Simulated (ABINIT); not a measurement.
Records of electronic-structure calculations.

```cif
data_ksrh3
_symmetry_space_group_name_H-M 'Pm-3m'
_symmetry_Int_Tables_number 221
_cell_length_a 4.7196
_cell_length_b 4.7196
_cell_length_c 4.7196
_cell_angle_alpha 90.000
_cell_angle_beta 90.000
_cell_angle_gamma 90.000
_cell_volume 105.12
loop_
_atom_site_label
_atom_site_type_symbol
_atom_site_symmetry_multiplicity
_atom_site_Wyckoff_symbol
_atom_site_fract_x
_atom_site_fract_y
_atom_site_fract_z
_atom_site_occupancy
K1 K 1 a 0.00000 0.00000 0.00000 1
Sr1 Sr 1 b 0.50000 0.50000 0.50000 1
H1 H 3 c 0.50000 0.50000 0.00000 1
_calc_subject 'KSrH3 (Pm-3m): from the cell to the phonon bands'
_calc_method 'DFT PBEsol, scalar-relativistic, plane waves, PseudoDojo norm-conserving pseudopotentials'
_calc_program 'ABINIT 10.8.3'
_calc_settings_of_one_run 'cutoff 33 Ha, 4×4×4 k-mesh, nonlocal form spherical harmonics, fixed occupations, tolvrs 1.00e-10, 2×2×2 q-mesh'
_calc_notes 'The structure was built from a prototype and need not be the compound’s stable phase. The program’s warnings: ASR/=0 not allowed with q/=0 => ASR reset to 0 locally 
. The most unstable solved mode lies at q = (0.5, 0.5, 0.5), on the zone boundary, so the distortion that it points to doubles the cell. These are harmonic frequencies at zero temperature: anharmonic shifts and linewidths and thermal expansion are left out.'
_calc_space_group_after_relaxation 'Pm-3m'
_calc_volume_per_atom '21.0 Å³'
_calc_highest_optical_zone_centre_mode_no_lo_to_term '1150 cm⁻¹'
_calc_lowest_optical_zone_centre_mode '-177.7 cm⁻¹'
_calc_highest_mode_moved_by_the_lo_to_term '1232 cm⁻¹'
_calc_mean_high_frequency_dielectric_constant '3.16'
_calc_largest_born_charge_in_size_third_of_the_trace '1.73 e'
_calc_q_mesh '2×2×2'
_calc_lowest_mode_on_the_q_mesh_acoustic_ones_at_the_zone_centre_apart '-354.0 cm⁻¹'
_calc_imaginary_modes_on_the_q_mesh 'yes'
```

Wall times in the study that this comes from, which may hold more runs than are used here (ABINIT, PBEsol, KSrH3, 5 atoms, k-mesh 4×4×4), on shared hosts:

| run | cutoff | q-mesh | hardware | runs | wall time |
| --- | --- | --- | --- | --- | --- |
| single point | 33 Ha | – | 4 MPI ranks of Arm Neoverse V2 | 2 | 9.4 to 12 s each |
| relax cell and atoms | 33 Ha | – | 4 MPI ranks of Arm Neoverse V2 | 2 | 18 to 72 s each |
| relax cell and atoms | 41 Ha | – | 4 MPI ranks of Arm Neoverse V2 | 1 | 38 s |
| non-self-consistent bands | 33 Ha | – | 4 MPI ranks of Arm Neoverse V2 | 1 | 8.2 s |
| zone-centre linear response | 33 Ha | – | 4 MPI ranks of Arm Neoverse V2 | 1 | 1.7 min |
| zone-centre analysis | 33 Ha | – | 1 thread of Arm Neoverse V2 | 1 | 0.56 s |
| phonons by linear response | 33 Ha | 2×2×2 | 4 MPI ranks of Arm Neoverse V2 | 1 | 7.7 min |
| phonon dispersion | 33 Ha | 2×2×2 | 1 thread of Arm Neoverse V2 | 1 | 0.78 s |
| phonon density of states | 33 Ha | 2×2×2 | 1 thread of Arm Neoverse V2 | 1 | 2.6 s |

Each time is that of one step. Some steps read the files of earlier runs, which need not all be listed here.

[Host names and launcher messages were left out of these logs when they were recorded.]

[Logs are printed without paths, hosts, clocks, repeated set-up lines and the standing remarks that a program may print on its own settings, such as how far it seeks lower states.]

[Hosts, paths, dates, database ids (printed as entryN), source tags and the programs' standing remarks are cut or masked in the printed files.]
